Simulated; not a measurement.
# BaBPt in the AlB2 type: lattice stability ahead of a resistivity run

Question: is the lattice of BaBPt in the AlB2 type stable, and if so, what are its coupling constant and resistivity?

Program: an electronic-structure code. Level of theory: DFT PBE, scalar-relativistic, plane waves, PAW; PAW set soft_1. Results are calculated unless marked as measured.

The structure was built from a prototype and need not be the compound's stable phase.

### Step 1. The starting structure

Symmetry: P-6m2, No. 187, hexagonal system. The conventional cell has a = 4.544 Å, b = 4.544 Å, c = 4.771 Å, α = 90.00°, β = 90.00°, γ = 120.00°. Nearest to Ba lie 6 B at 3.55 Å and 6 Pt at 3.55 Å. B has 3 Pt at 2.62 Å and 6 Ba at 3.55 Å nearest. Pt has 3 B at 2.62 Å and 6 Ba at 3.55 Å nearest. Farther neighbours are not listed.

Structure file:

```cif
data_structure
_symmetry_space_group_name_H-M 'P 1'
_symmetry_Int_Tables_number 1
_cell_length_a 4.5439
_cell_length_b 4.5439
_cell_length_c 4.7711
_cell_angle_alpha 90.000
_cell_angle_beta 90.000
_cell_angle_gamma 120.000
_cell_volume 85.31
loop_
_atom_site_label
_atom_site_type_symbol
_atom_site_fract_x
_atom_site_fract_y
_atom_site_fract_z
_atom_site_occupancy
Ba1 Ba 0.00000 0.00000 0.00000 1
B2 B 0.33333 0.66667 0.50000 1
Pt3 Pt 0.66667 0.33333 0.50000 1
```

### Step 2. Rough relaxation

Large forces or a large pressure at the start call for a first relaxation with loose thresholds.

Input file input.yaml:

```yaml
crystal:
  lattice:
    - [4.54391, 0.0, 0.0]
    - [-2.27196, 3.93515, 0.0]
    - [0.0, 0.0, 4.77111]
  atoms:
    - { symbol: Ba, position: [0.0, 0.0, 0.0] }
    - { symbol: B, position: [0.33333333, 0.66666667, 0.5] }
    - { symbol: Pt, position: [0.66666667, 0.33333333, 0.5] }
kpoints:
  mp_grid: { grid: [6, 6, 4] }
hamiltonian:
  xc: pbe
  pseudopotentials: { kind: paw, paw: { folder: soft_1 } }
scf:
  occupations: { method: gaussian, width: 0.1 }
output:
  forces: true
  stress: true
  eigenvalues: true
relax:
  adjacent_minimum: "off"
  f_tol: 0.05
  max_steps: 80
  cell: { stress_tol: 0.5 }
```

Command:

```bash
$ dft run input.yaml --threads 4 --pin off --max-ram 12288MiB --backend cpu --events-out ev --progress --plain --runs-dir out
```

Numbers of over 12 decimals in the logs are rounded to 6 here.

The log of the run:

```text
The last accepted step is kept in <dir> (removed where the run ends without a failure and the disk answers)
Engine: dft, x86_64-unknown-linux-gnu
Pseudopotentials: kind: paw
Pseudopotential: Ba, paw, valence charge 10, recommended cutoff 420 eV (normal), soft_1/Ba.paw
Pseudopotential: B, paw, valence charge 3, recommended cutoff 420 eV (normal), soft_1/B.paw
Pseudopotential: Pt, paw, valence charge 18, recommended cutoff 420 eV (normal), soft_1/Pt.paw
Functional definition: PBE
  parameter kappa = 0.804
  parameter beta = 0.066725
  exchange = pbe_x(kappa = kappa, mu = beta*pi^2/3)
  correlation = pbe_c(beta = beta)
Crystal: 3 atoms, lattice volume = 85.312 Å³
Basis set: ecut = 420 eV, 1665 PW (Γ), exchange–correlation on 64×64×64 points (8 copies of the dense FFT grid, shifted against one another)
Bands: 20, of which v1, the nominal top of the filled ones, is band 16 counted from 1 (15 counted from 0)
Symmetry: 12 space group operations
Space group: P-6m2 (ITA 187), of the structure as read, at distance tolerance 4.4e-5 Å
k-points: 21 of 144 (time reversal used)
Non-local potential: Ba, projectors of the file, l = 0: 3, l = 1: 2, l = 2: 2, l = 3: 2
Non-local potential: B, projectors of the file, l = 0: 2, l = 1: 2, l = 2: 1
Non-local potential: Pt, projectors of the file, l = 0: 3, l = 1: 2, l = 2: 2, l = 3: 1
PAW form: soft (Blöchl's): semilocal exchange-correlation on the pseudo side does not see the compensation charge
PAW one-centre angular grid: Ba, 194 points (default); XC on 64 Gauss nodes
PAW one-centre angular grid: B, 110 points (default); XC on 64 Gauss nodes
PAW one-centre angular grid: Pt, 590 points (default); XC on 64 Gauss nodes
Initial density: superposition of atomic densities (chi_scale 0.1, normalization cell, long waves kept (reshape's long-wave potential 0.00 eV rms))
Initial wavefunctions: pseudopotential atomic-orbital guess
Functional: x = pbe(κ = 0.804, μ = 0.219515), c = pbe(β = 0.066725)
SCF iter   1: F=—  HF=-18637.111521 eV  |F-HF|=—  |Δ(HF+E_count)|=         —  Δρ=1.99e-1  dr2=7.56e1  ethr=3.10e-3  ⟨swp⟩=8.7  Hψ=2598  notcnv=0
preconditioner: auto → Kerker (q_TF=auto, 2.305 Å⁻¹)  [metal: Δε(μ)=0.014 eV  Ē_g=7.703 eV  σ=0.100 eV  W_gap=0.08  n_scr=20 (ndim 8)  ℏωp=18.4 eV  f_vac=0.000  D(μ)=5.81/eV (n_scr^D=70)]
SCF iter   2: F=—  HF=-18630.727943 eV  |F-HF|=—  |Δ(HF+E_count)|=    6.38e0  Δρ=7.49e-2  dr2=1.08e1  ethr=3.10e-3  ⟨swp⟩=3.2  Hψ=1082  notcnv=0  defer=1
SCF iter   3: F=—  HF=-18629.572180 eV  |F-HF|=—  |Δ(HF+E_count)|=    1.16e0  Δρ=1.48e-2  dr2=4.88e-1  ethr=3.10e-3  ⟨swp⟩=3.1  Hψ=873  notcnv=0  defer=4
SCF iter   4: F=—  HF=-18629.474673 eV  |F-HF|=—  |Δ(HF+E_count)|=   9.75e-2  Δρ=3.00e-3  dr2=1.61e-2  ethr=1.57e-3  ⟨swp⟩=3.3  Hψ=751  notcnv=0  defer=5
SCF iter   5: F=—  HF=-18629.472619 eV  |F-HF|=—  |Δ(HF+E_count)|=   2.05e-3  Δρ=1.25e-3  dr2=3.40e-3  ethr=5.19e-5  ⟨swp⟩=1.6  Hψ=545  notcnv=0  defer=5
SCF iter   6: F=—  HF=-18629.472161 eV  |F-HF|=—  |Δ(HF+E_count)|=   4.58e-4  Δρ=2.40e-4  dr2=7.91e-5  ethr=1.10e-5  ⟨swp⟩=2.0  Hψ=628  notcnv=0  defer=5
SCF iter   7: F=—  HF=-18629.472190 eV  |F-HF|=—  |Δ(HF+E_count)|=   2.94e-5  Δρ=1.05e-4  dr2=3.23e-5  ethr=2.55e-7  ⟨swp⟩=2.0  Hψ=641  notcnv=0  defer=5
SCF iter   8: F=—  HF=-18629.472187 eV  |F-HF|=—  |Δ(HF+E_count)|=   3.26e-6  Δρ=5.41e-5  dr2=8.95e-6  ethr=1.04e-7  ⟨swp⟩=1.0  Hψ=415  notcnv=0  defer=5
SCF iter   9: F=—  HF=-18629.472185 eV  |F-HF|=—  |Δ(HF+E_count)|=   1.98e-6  Δρ=1.13e-5  dr2=3.91e-7  ethr=2.89e-8  ⟨swp⟩=2.3  Hψ=551  notcnv=0  defer=5
SCF iter  10: F=-18629.472185 eV  HF=-18629.472185 eV  |F-HF|=4.68e-9  |Δ(HF+E_count)|=   5.75e-8  Δρ=1.79e-6  dr2=3.14e-9  ethr=3.23e-10  ⟨swp⟩=8.1  Hψ=2114  notcnv=0
SCF 1 converged in 10 iterations: F = -18629.472185 eV  dr2 = 3.14e-9
  greatest PAW one-centre occupation: 1.000 electrons in one spin orbital (limit 2), on the Pt atom at site 2 (counted from 0), in its partial waves of l = 0
relax step   1: F+E_penalty+E_count = -18629.47218500 eV  Δ(F+E_penalty+E_count) = +0.000e0 eV  max|allowed force component| = 1.349e-16 eV/Å  Δτ_max = 0.0000 Å  P = -12.346 GPa  Ω = 85.312 Å³  (10 SCF iters, dr2 threshold 1.00e-7 eV, accepted)
Crystal: 3 atoms, lattice volume = 75.877 Å³
Basis set: ecut = 420 eV, 1497 PW (Γ), exchange–correlation on 64×64×64 points (8 copies of the dense FFT grid, shifted against one another)
Initial density: handed on by an earlier stage of this run
Initial wavefunctions: those handed on with the density
iter 1 solved again at ethr=2.89e-3 eV; its pass at ethr=3.10e-3 eV (dr2=8.94e-1 eV) is discarded
SCF iter   1: F=—  HF=-18630.380810 eV  |F-HF|=—  |Δ(HF+E_count)|=         —  Δρ=2.35e-2  dr2=8.90e-1  ethr=2.89e-3  ⟨swp⟩=1.0  Hψ=2961  notcnv=0
preconditioner: auto → Resta (q_TF=auto, 2.350 Å⁻¹)  ε∞=6.7  [insulator: Δε(μ)=0.144 eV  Ē_g=8.153 eV  σ=0.100 eV  W_gap=0.53  n_scr=20 (ndim 8)  ℏωp=19.5 eV  f_vac=0.000  D(μ)=2.61/eV (n_scr^D=20)  ε∞_Penn≈6.7]
SCF iter   2: F=—  HF=-18630.277547 eV  |F-HF|=—  |Δ(HF+E_count)|=   1.03e-1  Δρ=9.47e-3  dr2=1.51e-1  ethr=2.87e-3  ⟨swp⟩=1.0  Hψ=421  notcnv=0
SCF iter   3: F=—  HF=-18630.252864 eV  |F-HF|=—  |Δ(HF+E_count)|=   2.47e-2  Δρ=2.11e-3  dr2=7.58e-3  ethr=4.88e-4  ⟨swp⟩=1.0  Hψ=588  notcnv=0  defer=1
SCF iter   4: F=—  HF=-18630.251679 eV  |F-HF|=—  |Δ(HF+E_count)|=   1.18e-3  Δρ=4.98e-4  dr2=2.23e-4  ethr=2.45e-5  ⟨swp⟩=2.0  Hψ=543  notcnv=0  defer=1
SCF iter   5: F=—  HF=-18630.251659 eV  |F-HF|=—  |Δ(HF+E_count)|=   2.07e-5  Δρ=7.92e-5  dr2=5.83e-6  ethr=7.20e-7  ⟨swp⟩=2.1  Hψ=558  notcnv=0  defer=1
SCF iter   6: F=—  HF=-18630.251659 eV  |F-HF|=—  |Δ(HF+E_count)|=   1.41e-7  Δρ=2.10e-5  dr2=3.11e-7  ethr=9.68e-10  ⟨swp⟩=8.3  Hψ=2266  notcnv=0
SCF iter   7: F=-18630.251659 eV  HF=-18630.251659 eV  |F-HF|=1.54e-8  |Δ(HF+E_count)|=   2.79e-8  Δρ=5.36e-6  dr2=3.66e-8  ethr=9.68e-10  ⟨swp⟩=3.9  Hψ=1238  notcnv=0
SCF 2 converged in 7 iterations: F = -18630.251659 eV  dr2 = 3.66e-8
relax step   2: F+E_penalty+E_count = -18630.25165888 eV  Δ(F+E_penalty+E_count) = -7.795e-1 eV  max|allowed force component| = 1.310e-16 eV/Å  Δτ_max = 0.0000 Å  P = -10.053 GPa  Ω = 75.877 Å³  energy of the carried Pulay correction = +2.052e-3 eV  (7 SCF iters, dr2 threshold 3.00e-7 eV, accepted)
Crystal: 3 atoms, lattice volume = 67.909 Å³
Basis set: ecut = 420 eV, 1299 PW (Γ), exchange–correlation on 64×64×64 points (8 copies of the dense FFT grid, shifted against one another)
iter 1 solved again at ethr=3.07e-3 eV; its pass at ethr=3.10e-3 eV (dr2=9.51e-1 eV) is discarded
SCF iter   1: F=—  HF=-18630.932645 eV  |F-HF|=—  |Δ(HF+E_count)|=         —  Δρ=2.59e-2  dr2=9.46e-1  ethr=3.07e-3  ⟨swp⟩=1.0  Hψ=2966  notcnv=0
preconditioner: auto → Resta (q_TF=auto, 2.394 Å⁻¹)  ε∞=6.9  [insulator: Δε(μ)=0.102 eV  Ē_g=8.513 eV  σ=0.100 eV  W_gap=0.52  n_scr=20 (ndim 8)  ℏωp=20.6 eV  f_vac=0.000  D(μ)=3.26/eV (n_scr^D=22)  ε∞_Penn≈6.9]
SCF iter   2: F=—  HF=-18630.811071 eV  |F-HF|=—  |Δ(HF+E_count)|=   1.22e-1  Δρ=1.01e-2  dr2=1.52e-1  ethr=3.05e-3  ⟨swp⟩=1.3  Hψ=430  notcnv=0
preconditioner: auto → Kerker (q_TF=auto, 2.394 Å⁻¹)  [metal: Δε(μ)=0.028 eV  Ē_g=8.598 eV  σ=0.100 eV  W_gap=0.16  n_scr=20 (ndim 8)  ℏωp=20.6 eV  f_vac=0.000  D(μ)=2.74/eV (n_scr^D=22)]
SCF iter   3: F=—  HF=-18630.785939 eV  |F-HF|=—  |Δ(HF+E_count)|=   2.51e-2  Δρ=2.21e-3  dr2=5.48e-3  ethr=4.89e-4  ⟨swp⟩=1.2  Hψ=593  notcnv=0
SCF iter   4: F=—  HF=-18630.784932 eV  |F-HF|=—  |Δ(HF+E_count)|=   1.01e-3  Δρ=4.81e-4  dr2=1.74e-4  ethr=1.77e-5  ⟨swp⟩=2.1  Hψ=551  notcnv=0  defer=1
SCF iter   5: F=—  HF=-18630.784905 eV  |F-HF|=—  |Δ(HF+E_count)|=   2.65e-5  Δρ=1.15e-4  dr2=1.86e-5  ethr=5.61e-7  ⟨swp⟩=2.2  Hψ=585  notcnv=0  defer=1
SCF iter   6: F=-18630.784904 eV  HF=-18630.784904 eV  |F-HF|=9.39e-9  |Δ(HF+E_count)|=   1.55e-6  Δρ=1.87e-5  dr2=2.75e-7  ethr=9.68e-10  ⟨swp⟩=6.4  Hψ=2407  notcnv=0
SCF 3 converged in 6 iterations: F = -18630.784904 eV  dr2 = 2.75e-7
relax step   3: F+E_penalty+E_count = -18630.78490356 eV  Δ(F+E_penalty+E_count) = -5.332e-1 eV  max|allowed force component| = 1.527e-16 eV/Å  Δτ_max = 0.0000 Å  P = -5.451 GPa  Ω = 67.909 Å³  energy of the carried Pulay correction = +4.000e-3 eV  (6 SCF iters, dr2 threshold 3.00e-7 eV, accepted)
[...]
relax step   4: F+E_penalty+E_count = -18631.06915165 eV  Δ(F+E_penalty+E_count) = -2.842e-1 eV  max|allowed force component| = 1.484e-16 eV/Å  Δτ_max = 0.0000 Å  P = +0.492 GPa  Ω = 62.199 Å³  energy of the carried Pulay correction = +5.585e-3 eV  (7 SCF iters, dr2 threshold 3.00e-7 eV, accepted)
[...]
relax step   5: F+E_penalty+E_count = -18631.12865296 eV  Δ(F+E_penalty+E_count) = -5.950e-2 eV  max|allowed force component| = 2.390e-17 eV/Å  Δτ_max = 0.0000 Å  P = +1.508 GPa  Ω = 61.600 Å³  energy of the carried Pulay correction = +5.856e-3 eV  (7 SCF iters, dr2 threshold 3.00e-7 eV, accepted)
[...]
relax step   6: F+E_penalty+E_count = -18631.13913423 eV  Δ(F+E_penalty+E_count) = -1.048e-2 eV  max|allowed force component| = 2.413e-16 eV/Å  Δτ_max = 0.0000 Å  P = -0.516 GPa  Ω = 63.042 Å³  energy of the carried Pulay correction = +5.505e-3 eV  (6 SCF iters, dr2 threshold 3.00e-7 eV, accepted)
[...]
relax step   7: F+E_penalty+E_count = -18631.14405547 eV  Δ(F+E_penalty+E_count) = -4.921e-3 eV  max|allowed force component| = 1.523e-16 eV/Å  Δτ_max = 0.0000 Å  P = -0.328 GPa  Ω = 62.885 Å³  energy of the carried Pulay correction = +5.579e-3 eV  (7 SCF iters, dr2 threshold 3.00e-7 eV, accepted)
[...]
relax step   8: F+E_penalty+E_count = -18631.14173393 eV  Δ(F+E_penalty+E_count) = +2.322e-3 eV  max|allowed force component| = 1.334e-16 eV/Å  Δτ_max = 0.0000 Å  P = -0.324 GPa  Ω = 62.885 Å³  stress off target by 5.10e-1 GPa  SCF on the basis re-selected at this cell (its energy is not comparable with the rows above)  (6 SCF iters)
[...]
relax step   9: F+E_penalty+E_count = -18631.14178758 eV  Δ(F+E_penalty+E_count) = -5.365e-5 eV  max|allowed force component| = 1.573e-16 eV/Å  Δτ_max = 0.0000 Å  P = +0.210 GPa  Ω = 62.610 Å³  energy of the carried Pulay correction = +1.239e-4 eV  (6 SCF iters, dr2 threshold 3.00e-7 eV, accepted)
iter 1 solved again at ethr=1.46e-6 eV; its pass at ethr=3.10e-3 eV (dr2=4.52e-4 eV) is discarded
SCF iter   1: F=—  HF=-18631.141497 eV  |F-HF|=—  |Δ(HF+E_count)|=         —  Δρ=1.93e-4  dr2=6.54e-7  ethr=1.46e-6  ⟨swp⟩=3.0  Hψ=3278  notcnv=0
eigensolver tolerance schedule: the retry pair's looser diagonalisation over-reported the residual by 691.14 of it (diagonalisation noise at 0.48 of the residual, at the tolerance the schedule requests for it); recorded, not acted on — ethr = c·dr2/N_el stays at c = 1.0e-1
preconditioner: auto → Kerker (q_TF=auto, 2.427 Å⁻¹)  [metal: Δε(μ)=0.037 eV  Ē_g=9.079 eV  σ=0.100 eV  W_gap=0.21  n_scr=22 (ndim 8)  ℏωp=21.5 eV  f_vac=0.000  D(μ)=4.73/eV (n_scr^D=54)]
SCF iter   2: F=—  HF=-18631.141647 eV  |F-HF|=—  |Δ(HF+E_count)|=   1.50e-4  Δρ=9.79e-5  dr2=1.94e-7  ethr=2.11e-9  ⟨swp⟩=2.1  Hψ=697  notcnv=0
SCF iter   3: F=—  HF=-18631.141693 eV  |F-HF|=—  |Δ(HF+E_count)|=   4.65e-5  Δρ=3.76e-6  dr2=1.30e-8  ethr=6.25e-10  ⟨swp⟩=2.7  Hψ=599  notcnv=0
SCF iter   4: F=—  HF=-18631.141693 eV  |F-HF|=—  |Δ(HF+E_count)|=   8.55e-9  Δρ=1.86e-6  dr2=3.88e-9  ethr=9.68e-12  ⟨swp⟩=5.7  Hψ=1830  notcnv=0
SCF iter   5: F=-18631.141693 eV  HF=-18631.141693 eV  |F-HF|=4.62e-10  |Δ(HF+E_count)|=   4.92e-9  Δρ=8.30e-7  dr2=6.14e-10  ethr=9.68e-12  ⟨swp⟩=4.0  Hψ=1347  notcnv=0
SCF 10 converged in 5 iterations: F = -18631.141693 eV  dr2 = 6.14e-10
relax step  10: F+E_penalty+E_count = -18631.14169310 eV  Δ(F+E_penalty+E_count) = +9.448e-5 eV  max|allowed force component| = 1.210e-16 eV/Å  Δτ_max = 0.0000 Å  P = +0.210 GPa  Ω = 62.610 Å³  stress off target by 4.56e-1 GPa  SCF on the basis re-selected at this cell (its energy is not comparable with the rows above)  (5 SCF iters)
basis re-selected at this cell: Δ(F+E_penalty+E_count) = +9.448e-5 eV, ΔP = -0.000 GPa vs the last step (what re-selecting the basis moved, of the pressure what is left beyond the Pulay correction that the steps carried, after the strain that the cell walked since its last selection, with what the two solves' SCF thresholds leave and, on support functions, any second-order correction that the steps lacked; it is no m [...]
SCF converged after 5 iterations
Free energy (F): -18631.141693 eV
Harris-Foulkes:  -18631.141693 eV  (|F-HF|=4.62e-10)
Internal energy: -18631.118062 eV  (E = F + TS)
E sigma→0 (E₀):  -18631.129878 eV
Entropy (-TS):   -0.023631 eV (-7.877 meV/atom)
Fermi energy:    13.119383 eV
--- Per-component energies (eV) ---
  E_band       = -307.608896
  E_kinetic    = 801.027706
  E_local      = -2839.059278  (includes V_loc(G=0)·N_el)
  E_nonlocal   = 306.336583
  E_hartree    = 1112.670963
  E_xc         = -462.495441
  E_vxc        = -437.108186  (∫ρ·V_xc dr)
  E_paw        = -14758.113115  (= ΣΔE_a)
  E_vpaw       = -364.147808  (= ΣTr[D̂ρ^β])
  E_aug_tail   = 0.001061  (compensation charges beyond the density's cutoff)
  E_ewald      = -2791.486542
  E_smearing   = -0.023631  (= −TS)
  E_closure    = 0.000000  (closes the sum)
  Σ components = -18631.141693   (vs F -18631.141693, Δ=0.00e0)
--- Forces (eV/Å), atoms counted from 1 ---
  atom   1  Ba    -0.00000000     0.00000000    -0.00000000
  atom   2  B     -0.00000000     0.00000000    -0.00000000
  atom   3  Pt    -0.00000000     0.00000000    -0.00000000
  max |Σ_I F_I| component: 3.59e-16 eV/Å
--- Stress (GPa, compression-positive) ---
        0.455687       0.000000      -0.000000
        0.000000       0.455687      -0.000000
       -0.000000      -0.000000      -0.281310
  P = ⅓ Tr σ = 0.2100 GPa (2.100 kbar)
--- Band table (eV; the first three rows and the last of 21) ---
  k-point 0: bands = [... 12 lower, 9.9147, 9.9147, 12.3618, 13.4811, 15.4559, 15.4559, 17.6929, 18.6988]
  k-point 1: bands = [... 12 lower, 9.9150, 9.9150, 11.4138, 13.7500, 15.6971, 15.6971, 17.5245, 18.3852]
  k-point 2: bands = [... 12 lower, 9.9125, 10.1098, 10.1130, 13.8567, 16.0833, 16.0833, 17.6859, 17.7160]
  k-point 20: bands = [... 12 lower, 9.3780, 9.4849, 11.5660, 11.6849, 14.2704, 14.7104, 17.2293, 17.9494]
--- Relaxed structure (8 steps of the walk, 8 accepted, 2 SCFs on fresh bases) ---
  F+E_penalty+E_count = -18631.14169310 eV   max|allowed force component| = 1.210e-16 eV/Å   (the final SCF, on the basis selected at the relaxed cell)
  cell:  # Å, volume = 62.6097 Å³
    - [3.708378, 2.355934579689757e-6, 6.896851698225991e-18]
    - [-1.854191, 3.211549, -3.448429643666716e-18]
    - [7.241693285328443e-18, 0, 5.257059]
  atoms:
    - { symbol: Ba, position: [0, 0, 0] }
    - { symbol: B, position: [0.333333, 0.666667, 0.5] }
    - { symbol: Pt, position: [0.666667, 0.333333, 0.5] }
```

Run time: 21 s. Hardware: 4 threads of Intel Xeon Platinum 8488C (Sapphire Rapids), shared host; peak memory 0.55 GiB; 74 s of CPU time.

Step by step:

| step | energy less that of the first step (eV) | largest force component (eV/Å) | pressure (GPa) | volume (Å³) |
| --- | --- | --- | --- | --- |
| 1 | 0.0000 | 0.0000 | -12.35 | 85.31 |
| 2 | -0.7795 | 0.0000 | -10.05 | 75.88 |
| 3 | -1.3127 | 0.0000 | -5.45 | 67.91 |
| 4 | -1.5970 | 0.0000 | 0.49 | 62.20 |
| 5 | -1.6565 | 0.0000 | 1.51 | 61.60 |
| 6 | -1.6669 | 0.0000 | -0.52 | 63.04 |
| 7 | -1.6719 | 0.0000 | -0.33 | 62.89 |
| 8* | -1.6695 | 0.0000 | -0.32 | 62.89 |
| 9 | -1.6696 | 0.0000 | 0.21 | 62.61 |
| 10* | -1.6695 | 0.0000 | 0.21 | 62.61 |

Relaxation steps marked * repeat the geometry before them on a plane-wave basis chosen anew for their cell, so energy and pressure can jump there.

Forces are held to the 12 operations that the run works with; a distortion that breaks them can't arise in this run.

| cell as run | before | after | change |
| --- | --- | --- | --- |
| a (Å) | 4.544 | 3.708 | -18.4 % |
| b (Å) | 4.544 | 3.708 | -18.4 % |
| c (Å) | 4.771 | 5.257 | +10.2 % |
| volume (Å³/atom) | 28.44 | 20.87 | -26.6 % |

The relaxed structure:

```xyz
3
Lattice="3.7084 0.0000 0.0000 -1.8542 3.2115 0.0000 0.0000 0.0000 5.2571" Properties=species:S:1:pos:R:3 pbc="T T T"
Ba    0.0000    0.0000    0.0000
B     0.0000    2.1410    2.6285
Pt    1.8542    1.0705    2.6285
```

Numbers from this step:

```
pressure          : 0.2100 GPa
volume per atom   : 20.87 Å³/atom
metallic on mesh  : yes
gap on the k-mesh : 0 eV
```

The largest force is now zero by symmetry and the largest stress component 0.46 GPa.

### Step 3. Relaxing cell and atoms

Lattice constant and positions set the bands and the force constants, so the cell is relaxed first.

input.yaml, the sections that differ from step 2:

```yaml
crystal:
  lattice:
    - [3.7083783762, 2.3559e-06, 0.0]
    - [-1.8541912284, 3.2115487027, 0.0]
    - [0.0, 0.0, 5.2570589953]
  atoms:
    - { symbol: Ba, position: [0.0, 0.0, 0.0] }
    - { symbol: B, position: [0.3333333333, 0.6666666667, 0.5] }
    - { symbol: Pt, position: [0.6666666667, 0.3333333333, 0.5] }
kpoints:
  mp_grid: { grid: [9, 9, 6] }
relax:
  adjacent_minimum: "off"
  f_tol: 0.005
  max_steps: 80
  cell: { stress_tol: 0.05 }
# hamiltonian, scf, output: as in step 2
```

The log of the run:

```text
[the first part of the log is left out]
  E_vxc        = -436.989149  (∫ρ·V_xc dr)
  E_paw        = -14758.112859  (= ΣΔE_a)
  E_vpaw       = -364.152608  (= ΣTr[D̂ρ^β])
  E_aug_tail   = 0.001085  (compensation charges beyond the density's cutoff)
  E_ewald      = -2793.079084
  E_smearing   = -0.016180  (= −TS)
  E_closure    = -0.000000  (closes the sum)
  Σ components = -18631.204006   (vs F -18631.204006, Δ=0.00e0)
[...]
--- Stress (GPa, compression-positive) ---
        0.002863      -0.000000      -0.000000
        0.000000       0.002863       0.000000
       -0.000000       0.000000      -0.000482
  P = ⅓ Tr σ = 0.0017 GPa (0.017 kbar)
--- Band table (eV; the first three rows and the last of 48) ---
[...]
--- Relaxed structure (5 steps of the walk, 4 accepted, 1 SCFs on fresh bases) ---
[...]
cell:  # Å, volume = 62.8141 Å³
    - [3.731494, 2.3706028397874595e-6, 0.0]
    - [-1.865749, 3.231567, 0.0]
    - [0.0, 0.0, 5.209080]
  atoms:
    - { symbol: Ba, position: [0, 0, 0.0] }
    - { symbol: B, position: [0.333333, 0.666667, 0.500000] }
    - { symbol: Pt, position: [0.666667, 0.333333, 0.500000] }
```

Wall time 19 s (4 threads); peak memory 0.56 GiB; 72 s of CPU time.

Relaxation path:

| step | energy less that of the first step (eV) | largest force component (eV/Å) | pressure (GPa) | volume (Å³) |
| --- | --- | --- | --- | --- |
| 1 | 0.0000 | 0.0000 | 0.39 | 62.61 |
| 2 | -0.0015 | 0.0000 | 0.19 | 62.72 |
| 3 | -0.0021 | 0.0000 | 0.08 | 62.76 |
| 4 | -0.0020 | 0.0000 | -0.10 | 62.89 |
| 5 | -0.0020 | 0.0000 | 0.00 | 62.81 |
| 6 | -0.0022 | 0.0000 | 0.00 | 62.81 |

The log counts 1 steps on a newly chosen plane-wave basis, not all of them marked here; energy and pressure can jump at such steps. Relaxation step 4 was tried and not accepted.

| conventional cell, symmetrised | before | after | change |
| --- | --- | --- | --- |
| a (Å) | 3.708 | 3.731 | +0.6 % |
| b (Å) | 3.708 | 3.731 | +0.6 % |
| c (Å) | 5.257 | 5.209 | -0.9 % |
| volume (Å³/atom) | 20.87 | 20.94 | +0.3 % |

The relaxed structure:

```
Ba B Pt
1.0
     3.73149    0.00000    0.00000
    -1.86575    3.23157    0.00000
     0.00000    0.00000    5.20908
Ba B Pt
1 1 1
Direct
  0.00000 0.00000 0.00000
  0.33333 0.66667 0.50000
  0.66667 0.33333 0.50000
```

Numbers from this step:

| Item | Value |
| --- | --- |
| pressure | 0.001748 GPa |
| volume per atom | 20.94 Å³/atom |

The largest force is now zero by symmetry and the largest stress component 0.0029 GPa.

[end of part 1 of 2]

[Logs are printed without paths, hosts, clocks, repeated set-up lines and the standing remarks that a program may print on its own settings, such as how far it seeks lower states.]

[Hosts, paths, dates, database ids (printed as entryN), source tags and the programs' standing remarks are cut or masked in the printed files.]
